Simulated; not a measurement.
# Calculated records

**Random alloy of the zinc-blende GaP-GaAs line, x = 0.5 (64 atoms): from LDA to hybrid functionals**

The cell holds 64 atoms: 32 Ga, 16 As and 16 P. Its edges and angles: a = 11.260 Å, b = 11.260 Å, c = 11.260 Å, α = 90.0°, β = 90.0°, γ = 90.0°. It derives from GaP (zinc-blende GaP-GaAs) and GaAs, repeated 2×2×2. zinc-blende GaP-GaAs: 64 atoms, 16 of 32 P sites given to As at random, cell and internal coordinates interpolated linearly between the end members (Vegard's rule); not relaxed, displaced by a Gaussian of 0.02 A. Lattice constants are starting values near those of PBE.

| Item | Value |
| --- | --- |
| method | Kohn-Sham DFT, PBE, PAW (set soft_2), plane waves (and 5 further levels or steps) |
| program | unnamed code |
| settings of one run | cutoff 420 eV, 1×1×1 k-mesh, fixed occupations, threads 4, repeats 1×1×1, PAW set soft 2 |
| cost | 6 runs, 18 min in all on 4 threads of Arm Neoverse V2, shared host (the runs of this entry) |
| notes | One k-point samples the zone, so gaps and level spacings can miss the band edges. The geometry was built by rule, was displaced at random and isn’t relaxed at this level: its force components are 0.34 eV/Å r.m.s. The host structure and its lattice constant were typed by rule, without a check against the phase diagram. |
| free energy per atom | -3294.7449 eV/atom |
| density | 4.566 g/cm³ |
| pressure | 0.1994 GPa |
| r.m.s. force component | 0.3445 eV/Å |
| spacing of highest filled and lowest empty level | 0.7787 eV |
| wall time of the 6 DFT runs | 18 min |

In order of size, the gap is 0.548 eV (LDA), 0.701 eV (PBEsol), 0.779 eV (PBE), 1.28 eV (r2SCAN), 1.74 eV (HSE06) and 2.41 eV (PBE0). Among the changes of functional, dispersion, potentials or spin set against this reference, functional LDA moves the forces most, by 33 meV/Å r.m.s. (9.6 %).

[Hosts, paths, dates, database ids (printed as entryN), source tags and the programs' standing remarks are cut or masked in the printed files.]
